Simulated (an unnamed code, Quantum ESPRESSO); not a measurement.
# 1T-SnSSe, 1 layer: the dipole at a withheld member of a series

**Set-up.** Quantum ESPRESSO 7.5, PBE, GBRV ultrasoft. Cell and atoms are relaxed without a field with a D3(BJ) correction and then held. Sawtooth field with dipole correction, 17 Å of vacuum in the starting cell, Fermi-Dirac smearing of 0.002 Ry; bands along a path at each field. The series steps the field along the normal.

| field along the normal | dipole (e Å) |
| --- | --- |
| 0 V/Å | −0.0221 |
| 0.05 V/Å | −0.0054 |
| 0.1 V/Å | 0.0115 |
| 0.3 V/Å | 0.0789 |
| 0.4 V/Å | 0.1126 |

To predict: What is the dipole at 0.2 V/Å?

By hand: The rows at 0.1 V/Å and 0.3 V/Å give a slope of (0.0789 − (0.0115))/(0.3 − (0.1)) = 0.337, so a straight line gives 0.0452 e Å. A parabola through these and the row at 0.05 V/Å gives 0.0452 e Å.

**Check.** 0.0452 e Å. The line misses by 0.0000 and the parabola by 0.0000 e Å. Both misses are under 5 % of the step from the nearer row.

Caveats: Ions are held; semilocal gaps are too small; in strong fields empty levels can belong to the vacuum; one stacking. Members without a usable value, or on the other side of zero field or charge, are not listed.

Wall times in the study that this comes from, which may hold more runs than are used here (PBE, SnSeS, 3 atoms), all on 4 MPI ranks of Intel Xeon Platinum 8488C (Sapphire Rapids), shared host:

| program | run | k-mesh | cutoff | runs | wall time |
| --- | --- | --- | --- | --- | --- |
| Quantum ESPRESSO's pw.x | SCF | 6×6×1 | 40 Ry | 11 | 18 to 30 s each |
| Quantum ESPRESSO's pp.x | post-processing | – | – | 11 | 1.8 to 2.8 s each |
| Quantum ESPRESSO's pw.x | bands at fixed density | – | 40 Ry | 11 | 19 to 25 s each |

Each time is that of one step. Some steps read the files of earlier runs, which need not all be listed here.
